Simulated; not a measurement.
Entries from a set of simulations; values are calculated unless marked as measured. Some values are withheld and marked by numbers in brackets.

## Bands by layer and vacuum level of the (110) face of zinc-blende AlP (14-atom slab)

The cell holds 14 atoms: 7 P and 7 Al. Cell: a = 3.863 Å, b = 5.463 Å, c = 25.889 Å, α = 90.0°, β = 90.0°, γ = 90.0°. It derives from AlP. How the cell was made: stoichiometric; both faces alike; atomic planes: 7.; then relaxed. Regions: L1, 2 atoms (1 Al and 1 P); L2, 2 atoms (1 P and 1 Al); L3, 2 atoms (1 P and 1 Al); mid, 2 atoms (1 Al and 1 P); rest, 6 atoms (3 Al and 3 P). Vacuum lies along c.

* method: DFT, PBEsol, plane-wave PAW, scalar-relativistic; PAW set soft_1
* program: unnamed code
* settings of one run: cutoff 420 eV, 8×6×1 k-mesh, Fermi-Dirac occupations, smearing width 0.02 eV, photon energies (21.2, 60, 250, 1486.7, 5414.7) eV, gaussian fwhm 0.1 eV, lorentzian fwhm at zero 0.05 eV, lorentzian slope 0.05 eV per eV, sample temperature 300 K, light unpolarised, analyser angle 60 deg from the beam (unpolarised) or the polarisation (linear), emission gaussian fwhm 0.2 eV, emission angle 45 deg from the normal, DOS method Gaussian, spectral half width 0.15 eV, supercell matrix ([1, 0, 0], [0, 1, 0], [0, 0, 1]), primitive lattice ([3.862924, 0.0, 0.0], [0.0, 5.463, 0.0], [0.0, 0.0, 25.888773]) Å, paw, PAW set soft 1
* cost: 2 runs, 53 s in all on 4 threads of Intel Xeon Platinum 8488C (Sapphire Rapids), shared host (the runs of this entry)
* notes: The program’s warnings: xc potential rough in thin density. The affinity uses the Kohn–Sham gap, which is too small, so the true affinity is lower and the true ionisation potential usually higher.
* ionisation potential: 5.72 eV
* electron affinity (Kohn–Sham): [1]

Q: Give the missing entries.

[1] electron affinity (Kohn–Sham) (AlP): 4.77 eV. The valence top of the (110) face of zinc-blende AlP (14-atom slab) lies 5.72 eV below the vacuum and the lowest empty level 4.77 eV.

[Hosts, paths, dates, database ids (printed as entryN), source tags and the programs' standing remarks are cut or masked in the printed files.]

[Maps of the electrostatic potential energy from the program leave out the sawtooth potential of an applied field or a dipole correction, so their vacuum need not be flat; work functions include it.]
